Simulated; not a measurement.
# Graphene on SnS2: bands of a van der Waals stack, part 3 of 4

On which sheet do the band edges of graphene on SnS2 lie? Spin–orbit coupling is left out of the bands unless a step names it.

DFT, PBEsol, plane-wave PAW, default files, scalar-relativistic.

So far, work function, upper face (eV): step 2 (relaxing the atoms) 4.32.

## 3. Effective bands (continued)

The DOS has structure finer than the step of the table below, so its rows give means over 1 eV, whole bins alone (the curve runs from -24.2 to 4.78 eV). Peaks (eV: height): total -22.1: 127, -12.5: 22.3, -1.9: 27.4; C 2p -7.1: 8.67, -6.5: 11.2, -5.9: 9.66, -4.5: 8.86; S 3p -3.5: 8.80, -1.9: 23.3, 1.2: 5.73; S 3s -12.5: 16.6; Sn 5p -13.1: 2.02, -3.8: 2.29, 3.6: 5.64.

Table of DOS by E, zero at the Fermi level; means over each step; 7 of 8 lines; values in states/eV/cell:

| E (eV) | total | C 2p | S 3p | S 3s | Sn 5p | Sn 5s | C 2s |
| --- | --- | --- | --- | --- | --- | --- | --- |
| -23 | 0.274 | 0 | 0.00136 | 0.00195 | 1.5e-4 | 3.1e-5 | 0 |
| -22 | 39.7 | 1.1e-4 | 0.114 | 0.0839 | 0.0136 | 0.00186 | 4.0e-6 |
| -21 | 0 | 0 | 0 | 0 | 0 | 0 | 0 |
| -20 | 0.0507 | 0.00114 | 0 | 0 | 9.7e-6 | 0 | 0.0488 |
| -19 | 2.46 | 0.321 | 5.0e-4 | 1.8e-4 | 2.7e-4 | 1.5e-5 | 2.10 |
| -18 | 2.69 | 0.752 | 1.8e-4 | 1.3e-4 | 1.2e-4 | 1.2e-5 | 1.89 |
| -17 | 3.05 | 1.13 | 1.1e-4 | 1.6e-4 | 9.2e-5 | 7.4e-6 | 1.87 |
| -16 | 2.82 | 1.20 | 8.4e-5 | 2.5e-4 | 7.7e-5 | 0 | 1.57 |
| -15 | 4.30 | 1.37 | 0.0626 | 0.763 | 0.110 | 0.378 | 1.57 |
| -14 | 6.12 | 1.29 | 0.141 | 1.97 | 0.608 | 0.519 | 1.55 |
| -13 | 11.2 | 1.56 | 0.0983 | 6.86 | 1.52 | 0.205 | 0.893 |
| -12 | 6.20 | 2.34 | 0.0193 | 2.31 | 0.224 | 0.0622 | 1.17 |
| -11 | 2.69 | 1.85 | 1.7e-4 | 1.7e-4 | 5.8e-5 | 3.1e-5 | 0.823 |
| -10 | 3.05 | 2.37 | 2.0e-4 | 6.5e-5 | 3.5e-5 | 3.7e-5 | 0.647 |
| -9 | 4.25 | 3.18 | 0.121 | 0.0124 | 2.1e-4 | 0.191 | 0.714 |
| -8 | 8.33 | 3.37 | 1.65 | 0.482 | 0.0202 | 2.26 | 0.460 |
| -7 | 9.06 | 6.23 | 0.858 | 0.554 | 0.0143 | 0.869 | 0.432 |
| -6 | 11.7 | 7.87 | 1.95 | 0.417 | 0.808 | 0.258 | 0.250 |
| -5 | 11.7 | 5.68 | 3.79 | 0.282 | 1.61 | 0.0236 | 0.143 |
| -4 | 13.8 | 5.02 | 6.26 | 0.305 | 1.91 | 0.0700 | 0.0564 |
| -3 | 11.0 | 4.57 | 5.22 | 0.164 | 0.889 | 0.0382 | 0.00824 |
| -2 | 19.6 | 3.50 | 15.5 | 0.0751 | 0.253 | 0.0283 | 0.00169 |
| -1 | 1.80 | 1.33 | 0.444 | 0.00196 | 0.00303 | 0.00169 | 3.9e-5 |
| 0 | 1.77 | 0.256 | 0.814 | 0.0151 | 0.0310 | 0.536 | 9.0e-5 |
| 1 | 7.27 | 1.03 | 3.49 | 0.0791 | 0.173 | 2.19 | 1.8e-4 |
| 2 | 4.13 | 3.51 | 0.152 | 0.0498 | 0.147 | 0.0893 | 9.6e-5 |
| 3 | 5.50 | 2.33 | 0.505 | 0.414 | 1.77 | 0.0191 | 3.4e-4 |
| 4 | 11.3 | 2.19 | 1.69 | 0.525 | 4.43 | 0.0191 | 0.00241 |

Sums over each group's atoms; a table of it gives point samples, which can step over narrow peaks. Table of DOS of the group by E, zero at the Fermi level; values in states/eV:

| E (eV) | upper: C 2p | lower: S 3p | lower: S 3s | lower: Sn 5p | upper: C 2s | lower: Sn 5s | lower: Sn 4d |
| --- | --- | --- | --- | --- | --- | --- | --- |
| -24 | 0 | 0 | 0 | 0 | 0 | 0 | 0 |
| -22 | 9.4e-5 | 0.114 | 0.0540 | 0.0154 | 2.9e-6 | 0.00185 | 53.6 |
| -20 | 0 | 0 | 0 | 0 | 0 | 0 | 0 |
| -18 | 1.02 | 2.1e-4 | 1.6e-4 | 1.4e-4 | 2.47 | 1.6e-5 | 0 |
| -16 | 1.54 | 1.1e-4 | 3.1e-4 | 9.2e-5 | 1.97 | 0 | 0 |
| -14 | 2.33 | 0.144 | 1.88 | 0.595 | 2.76 | 0.528 | 0.00379 |
| -12 | 2.43 | 7.0e-4 | 0.0642 | 0.00641 | 1.31 | 0.00139 | 8.9e-4 |
| -10 | 3.66 | 2.8e-4 | 9.7e-5 | 5.4e-5 | 0.903 | 5.9e-5 | 0 |
| -8 | 6.11 | 1.45 | 0.445 | 0.0229 | 0.971 | 1.95 | 0.00541 |
| -6 | 9.27 | 1.23 | 0.145 | 0.604 | 0.261 | 0.0361 | 0.00148 |
| -4 | 4.91 | 5.91 | 0.220 | 1.97 | 0.0626 | 0.0658 | 0.0101 |
| -2 | 2.86 | 21.4 | 0.122 | 0.336 | 0.00263 | 0.0307 | 0.0941 |
| 0 | 0.236 | 0.670 | 0.0130 | 0.0148 | 8.6e-5 | 0.454 | 0.00109 |
| 2 | 5.40 | 0.0790 | 0.0344 | 0.107 | 1.2e-4 | 0.0438 | 0 |
| 4 | 2.38 | 1.39 | 0.395 | 4.00 | 0.00385 | 0.0101 | 6.6e-4 |

Simulated valence spectra by photon energy, shown to 13 eV, since a deeper line would dwarf them at some energies; the 100 % can be that line's tail at the edge; this run's widths, added to any smearing of the DOS itself: Gaussian 0.2 eV, Lorentzian 0.2 eV. Intensity against binding energy, zero at the Fermi level; values in % of the maximum within 13 eV:

| binding energy (eV) | 21.2 eV | 60 eV | 1486.7 eV | 8047.8 eV |
| --- | --- | --- | --- | --- |
| -1.0 | 0.721 | 0.699 | 0.379 | 0.193 |
| -0.5 | 1.03 | 0.979 | 0.516 | 0.292 |
| 0.0 | 2.08 | 1.89 | 1.39 | 1.53 |
| 0.5 | 9.50 | 9.04 | 1.26 | 0.568 |
| 1.0 | 14.1 | 13.2 | 2.47 | 0.809 |
| 1.5 | 35.9 | 30.8 | 16.5 | 4.41 |
| 2.0 | 47.6 | 35.5 | 42.6 | 12.1 |
| 2.5 | 57.6 | 50.2 | 24.0 | 8.67 |
| 3.0 | 49.8 | 45.3 | 14.7 | 7.58 |
| 3.5 | 66.3 | 59.3 | 26.1 | 15.4 |
| 4.0 | 58.8 | 53.0 | 23.4 | 15.3 |
| 4.5 | 74.3 | 69.9 | 19.7 | 13.3 |
| 5.0 | 66.3 | 62.5 | 17.9 | 12.4 |
| 5.5 | 69.7 | 66.6 | 18.6 | 13.2 |
| 6.0 | 92.0 | 90.3 | 12.4 | 9.26 |
| 6.5 | 97.1 | 97.5 | 18.3 | 19.9 |
| 7.0 | 71.9 | 73.4 | 14.4 | 16.9 |
| 7.5 | 53.8 | 55.9 | 17.0 | 23.1 |
| 8.0 | 54.5 | 59.0 | 23.8 | 34.8 |
| 8.5 | 30.5 | 34.4 | 17.6 | 27.3 |
| 9.0 | 33.6 | 38.0 | 5.79 | 3.91 |
| 9.5 | 31.3 | 38.0 | 6.23 | 2.61 |
| 10.0 | 34.7 | 41.9 | 6.48 | 2.41 |
| 10.5 | 23.6 | 31.5 | 6.31 | 2.43 |
| 11.0 | 17.3 | 29.9 | 7.10 | 2.93 |
| 11.5 | - | 36.8 | 9.75 | 4.53 |
| 12.0 | - | 38.9 | 17.6 | 12.2 |
| 12.5 | - | 38.6 | 95.9 | 95.3 |

Maxima picked by a test of local sharpness, so broad peaks and shoulders can be missing; peaks within 0.45 eV of a curve's cut are left out. Valence peaks, by row, the first 40 of 53 rows:

| photon energy (eV) | binding energy (eV) | height (% of the maximum within 13 eV) | main shell | its share (%) |
| --- | --- | --- | --- | --- |
| 21.2 | 10.05 | 35.88 | C 2p | 94.78 |
| 21.2 | 9.4 | 33.43 | C 2p | 94.34 |
| 21.2 | 8.7 | 43.18 | C 2p | 94.78 |
| 21.2 | 7.95 | 56.03 | C 2p | 94.9 |
| 21.2 | 7.1 | 75.96 | C 2p | 97.42 |
| 21.2 | 6.45 | 100 | C 2p | 97.97 |
| 21.2 | 6 | 92.6 | C 2p | 97.54 |
| 21.2 | 5.2 | 76.51 | C 2p | 94.36 |
| 21.2 | 4.5 | 75.36 | C 2p | 93.91 |
| 21.2 | 3.45 | 66.81 | C 2p | 90.18 |
| 21.2 | 2.5 | 57.94 | C 2p | 87.34 |
| 21.2 | 1.85 | 48.7 | C 2p | 71.34 |
| 21.2 | 0.75 | 16.65 | C 2p | 97.52 |
| 60 | 22.15 | 232.6 | Sn 4d | 99.82 |
| 60 | 14.95 | 43.05 | C 2s | 56.18 |
| 60 | 14.05 | 48.88 | C 2s | 56.36 |
| 60 | 12.35 | 41.72 | C 2p | 62.11 |
| 60 | 10.05 | 43.41 | C 2p | 76.86 |
| 60 | 8.7 | 49.81 | C 2p | 79.78 |
| 60 | 7.95 | 60.73 | C 2p | 84.83 |
| 60 | 7.1 | 77.67 | C 2p | 92.19 |
| 60 | 6.45 | 100 | C 2p | 94.74 |
| 60 | 6 | 90.92 | C 2p | 96.06 |
| 60 | 5.2 | 72.66 | C 2p | 96.09 |
| 60 | 4.5 | 71 | C 2p | 96.39 |
| 60 | 3.45 | 59.94 | C 2p | 97.19 |
| 60 | 2.5 | 50.57 | C 2p | 96.76 |
| 1487 | 22.15 | 2149 | Sn 4d | 99.92 |
| 1487 | 19 | 17.89 | C 2s | 76.22 |
| 1487 | 18 | 15.78 | C 2s | 82.88 |
| 1487 | 17.4 | 14.86 | C 2s | 84.83 |
| 1487 | 16.7 | 14.45 | C 2s | 86.15 |
| 1487 | 15.85 | 14.53 | C 2s | 85.29 |
| 1487 | 14.05 | 36.35 | S 3s | 45.27 |
| 1487 | 12.55 | 100 | S 3s | 83.61 |
| 1487 | 8.2 | 26.19 | Sn 5s | 52.78 |
| 1487 | 7.2 | 18.31 | Sn 5s | 32.65 |
| 1487 | 6.5 | 18.6 | S 3s | 35.87 |
| 1487 | 5.25 | 19.32 | S 3p | 43.44 |
| 1487 | 3.6 | 27.05 | S 3p | 59.7 |

From the Fermi level. Table of planar mean, electrostatic potential by z:

z (Å), planar mean, electrostatic potential (eV) and a bar from the least value:
```
      0.0        4.9 ##############################
      0.5        5.1 ##############################
      1.0        5.3 ##############################
      1.5        5.3 ##############################
      2.0        5.3 ##############################
      2.5        5.3 ##############################
      3.0        5.3 ##############################
      3.5        5.3 ##############################
      4.0        5.3 ##############################
      4.5        5.3 ##############################
      5.0        5.2 ##############################
      5.5        5.0 ##############################
      6.0        3.8 ############################
      6.5       -1.4 #######################
      7.0       -5.6 ##################
      7.5       -6.3 #################
      8.0       -4.9 ###################
      8.5       -2.2 ######################
      9.0       -4.8 ###################
      9.5       -6.2 #################
     10.0       -5.6 ##################
     10.5       -1.6 ######################
     11.0        3.5 ############################
     11.5        4.4 #############################
     12.0        3.6 ############################
     12.5       -1.4 #######################
     13.0      -22.3 
     13.5      -21.8 #
     14.0       -1.2 #######################
     14.5        3.5 ############################
     15.0        4.3 #############################
     15.5        4.5 #############################
     16.0        4.5 #############################
     16.5        4.5 #############################
     17.0        4.5 #############################
     17.5        4.5 #############################
     18.0        4.5 #############################
     18.5        4.5 #############################
     19.0        4.5 #############################
     19.5        4.6 #############################
     20.0        4.8 #############################
```

Shapes are the site's partial DOS without matrix elements, which overweights lines from ligand s bands. Intensity against emission energy less the core level's binding energy, zero at the Fermi level; read off at these points; 7 of 9 lines; values in % of the unpolarised maximum:

| emission energy less the core level's binding energy (eV) | C K | C K, E along x | C K, E along y | C K, E along z | S K-beta | S K-beta, E along x | S K-beta, E along y |
| --- | --- | --- | --- | --- | --- | --- | --- |
| -24.0 | 0.0489 | 0.0614 | 0.0614 | 0.0240 | 0.117 | 0.115 | 0.115 |
| -23.0 | 0.0601 | 0.0766 | 0.0766 | 0.0271 | 0.320 | 0.310 | 0.310 |
| -22.0 | 0.0781 | 0.101 | 0.101 | 0.0324 | 0.755 | 0.760 | 0.760 |
| -21.0 | 0.109 | 0.146 | 0.146 | 0.0337 | 0.209 | 0.208 | 0.208 |
| -20.0 | 0.300 | 0.431 | 0.431 | 0.0384 | 0.155 | 0.151 | 0.151 |
| -19.0 | 4.22 | 6.31 | 6.31 | 0.0451 | 0.166 | 0.158 | 0.158 |
| -18.0 | 9.82 | 14.7 | 14.7 | 0.0523 | 0.188 | 0.180 | 0.180 |
| -17.0 | 13.1 | 19.6 | 19.6 | 0.0614 | 0.228 | 0.214 | 0.214 |
| -16.0 | 15.7 | 23.5 | 23.5 | 0.0751 | 0.323 | 0.280 | 0.280 |
| -15.0 | 18.0 | 26.9 | 26.9 | 0.183 | 0.846 | 0.569 | 0.569 |
| -14.0 | 17.9 | 26.7 | 26.7 | 0.265 | 1.40 | 1.11 | 1.11 |
| -13.0 | 20.5 | 30.4 | 30.4 | 0.600 | 1.23 | 1.08 | 1.08 |
| -12.0 | 27.8 | 41.5 | 41.5 | 0.333 | 0.829 | 0.818 | 0.818 |
| -11.0 | 23.9 | 35.8 | 35.8 | 0.261 | 0.848 | 0.890 | 0.890 |
| -10.0 | 31.6 | 47.2 | 47.2 | 0.407 | 1.38 | 1.54 | 1.54 |
| -9.0 | 36.9 | 54.9 | 54.9 | 0.853 | 4.64 | 5.91 | 5.91 |
| -8.0 | 48.0 | 64.0 | 64.0 | 15.8 | 12.6 | 15.7 | 15.7 |
| -7.0 | 78.4 | 83.0 | 83.0 | 69.3 | 11.5 | 10.4 | 10.4 |
| -6.3 | 99.7 | 104 | 104 | 90.7 | 16.0 | 14.8 | 14.8 |
| -6.2 | 99.6 | 104 | 104 | 91.5 | 17.4 | 16.6 | 16.6 |
| -6.0 | 95.9 | 98.8 | 98.8 | 90.2 | 20.6 | 21.1 | 21.1 |
| -5.0 | 70.9 | 62.0 | 62.0 | 88.8 | 35.9 | 39.6 | 39.6 |
| -4.0 | 62.6 | 46.3 | 46.3 | 95.3 | 52.9 | 55.1 | 55.1 |
| -3.0 | 55.4 | 26.7 | 26.7 | 113 | 60.7 | 59.5 | 59.5 |
| -2.4 | 48.9 | 5.92 | 5.92 | 135 | 88.3 | 75.8 | 75.8 |
| -2.0 | 41.2 | 1.43 | 1.43 | 121 | 99.4 | 81.7 | 81.7 |
| -1.0 | 17.3 | 0.376 | 0.376 | 51.1 | 26.7 | 23.5 | 23.5 |
| 0.0 | 2.32 | 0.227 | 0.227 | 6.31 | 5.86 | 5.23 | 5.23 |
| 1.0 | 0.337 | 0.158 | 0.158 | 0.687 | 2.51 | 2.25 | 2.25 |

Shapes are the site's partial DOS without matrix elements, which overweights lines from ligand s bands. Emission peaks, by row:

| line | energy (eV) | height (%) |
| --- | --- | --- |
| C K | -14.2 | 18.75 |
| C K | -12.15 | 27.99 |
| C K | -6.25 | 100 |
| C K, E along x | -14.2 | 27.99 |
| C K, E along x | -12.15 | 41.77 |
| C K, E along x | -8.85 | 55.65 |
| C K, E along x | -6.3 | 104.4 |
| C K, E along y | -14.2 | 27.99 |
| C K, E along y | -12.15 | 41.77 |
| C K, E along y | -8.85 | 55.65 |
| C K, E along y | -6.3 | 104.4 |
| C K, E along z | -6.2 | 91.62 |
| C K, E along z | -2.45 | 135.1 |
| S K-beta | -7.95 | 12.63 |
| S K-beta | -2.05 | 100 |
| S K-beta, E along x | -8.05 | 15.78 |
| S K-beta, E along x | -3.55 | 58.63 |
| S K-beta, E along x | -2.05 | 82.29 |
| S K-beta, E along y | -8.05 | 15.78 |
| S K-beta, E along y | -3.55 | 58.63 |
| S K-beta, E along y | -2.05 | 82.29 |
| S K-beta, E along z | -2.05 | 135.4 |
| S L2,3 | -12.7 | 100 |
| S L2,3 | -6.55 | 8.029 |

Broadened DOS, unweighted empty DOS against E, zero at the Fermi level; read off at these points:

| E (eV) | broadened DOS, unweighted empty DOS (states/eV/cell) |
| --- | --- |
| -0.93 | 1.7e-5 |
| -0.72 | 7.6e-4 |
| -0.53 | 0.0154 |
| -0.42 | 0.0523 |
| -0.23 | 0.355 |
| -0.03 | 1.25 |
| 0.17 | 2.51 |
| 0.28 | 3.03 |
| 0.47 | 3.71 |
| 0.68 | 4.79 |
| 0.88 | 7.13 |
| 0.97 | 8.35 |
| 1.18 | 9.12 |
| 1.38 | 7.09 |
| 1.57 | 4.93 |
| 1.68 | 4.65 |
| 1.88 | 5.02 |
| 2.08 | 4.64 |
| 2.27 | 3.74 |
| 2.38 | 3.49 |
| 2.58 | 3.51 |
| 2.77 | 4.33 |
| 2.98 | 5.48 |
| 3.08 | 5.97 |
| 3.27 | 7.20 |
| 3.48 | 8.72 |
| 3.67 | 9.10 |
| 3.77 | 9.10 |
| 3.98 | 10.3 |
| 4.17 | 12.8 |

Recipe: projected DOS times atomic cross section and asymmetry factor (unpolarised light, 54.7° from the beam), occupied states only, Fermi edge at 300 K, a Lorentzian width of 0.2 eV growing by 0 eV per eV of binding energy, and a resolution of 0.2 eV. Each atom is damped by exp[−depth/(λ cos θ)], θ = 75° from the normal, λ from the universal curve. Curves are cut 10 eV under the photon energy, above any shell that the free atom's threshold puts out of reach, or at the lower edge of the window: 11.2 eV at 21.2 eV, 24.2 eV at 60 eV, 24.2 eV at 1486.7 eV and 24.2 eV at 8047.8 eV. Matrix elements of the solid and inelastic losses aren't modelled, nor non-dipole terms, which matter above 3 keV.

Share of each shell in the spectrum's area (%), by photon energy:

| shell | 21.2 eV | 60 eV | 1486.7 eV | 8047.8 eV |
| --- | --- | --- | --- | --- |
| S 3s | 0.0 | 0.3 | 7.4 | 18.6 |
| S 3p | 5.4 | 0.6 | 4.9 | 2.7 |
| Sn 5s | 0.0 | 0.0 | 1.6 | 10.2 |
| Sn 5p | 0.5 | 0.0 | 1.6 | 5.5 |
| Sn 4d | 0.0 | 14.4 | 77.5 | 58.9 |
| C 2s | 1.4 | 21.6 | 6.3 | 4.0 |
| C 2p | 92.7 | 63.2 | 0.7 | 0.1 |

Regions along c: top from 11.6 to 20.0 Å, bottom from 0.3 to 11.6 Å.

States with weight above 0.08 nearest the zero at K of the zone, within the window kept, -6.0 to 3.4 eV (levels that the program groups as degenerate share a row):

| E (eV) | weight, total | weight, top | weight, bottom |
| --- | --- | --- | --- |
| -1.97 | 0.22 | 0.00 | 0.22 |
| -1.97 | 0.11 | 0.00 | 0.11 |
| -1.81 | 0.73 | 0.01 | 0.72 |
| -1.81 | 0.36 | 0.00 | 0.36 |
| -1.68 | 0.09 | 0.00 | 0.09 |
| 0.00 | 0.35 | 0.01 | 0.35 |
| 0.01 | 0.17 | 0.00 | 0.17 |
| 0.20 | 0.99 | 0.98 | 0.01 |
| 0.20 | 0.99 | 0.98 | 0.01 |
| 3.15 | 0.32 | 0.00 | 0.32 |

States with weight above 0.08 nearest the zero at Γ of the zone, within the window kept, -6.0 to 3.4 eV (levels that the program groups as degenerate share a row):

| E (eV) | weight, total | weight, top | weight, bottom |
| --- | --- | --- | --- |
| -2.81 | 2.00 | 2.00 | 0.00 |
| -2.30 | 0.60 | 0.03 | 0.58 |
| 0.00 | 0.12 | 0.00 | 0.12 |
| 0.82 | 0.25 | 0.02 | 0.23 |
| 2.11 | 0.26 | 0.00 | 0.26 |

States with weight above 0.08 nearest the zero at M of the zone, within the window kept, -6.0 to 3.4 eV (levels that the program groups as degenerate share a row):

| E (eV) | weight, total | weight, top | weight, bottom |
| --- | --- | --- | --- |
| -4.60 | 0.49 | 0.00 | 0.49 |
| -4.59 | 0.49 | 0.00 | 0.49 |
| -3.24 | 0.37 | 0.01 | 0.36 |
| -3.23 | 0.37 | 0.00 | 0.37 |
| -2.29 | 0.73 | 0.67 | 0.06 |
| -2.08 | 0.15 | 0.00 | 0.15 |
| -1.98 | 0.40 | 0.30 | 0.09 |
| 0.96 | 0.31 | 0.04 | 0.27 |
| 1.01 | 0.27 | 0.01 | 0.27 |
| 1.88 | 0.95 | 0.93 | 0.02 |

The largest force component on a free atom is 0.074 eV/Å. The relaxation held a dispersion term that this run leaves out, so the two needn't agree; the term doesn't enter the levels. The work function differs by 0.17 eV from that of the relaxation's coarser mesh, a measure of the mesh error. At the Fermi level the DOS is 1.41 states/eV a cell, a small value.

The run (SCF, states at listed k-points, fields at the nuclei and DOS, PBEsol, Sn2C9S4, 30 atoms, k-mesh 6×6×1, cutoff 420 eV) took 4.1 min on 4 threads of Arm Neoverse V1, shared host.

[end of part 3 of 4]

[Logs are printed without paths, hosts, clocks, repeated set-up lines and the standing remarks that a program may print on its own settings, such as how far it seeks lower states.]

[Hosts, paths, dates, database ids (printed as entryN), source tags and the programs' standing remarks are cut or masked in the printed files.]

[Maps of the electrostatic potential energy from the program leave out the sawtooth potential of an applied field or a dipole correction, so their vacuum need not be flat; work functions include it.]
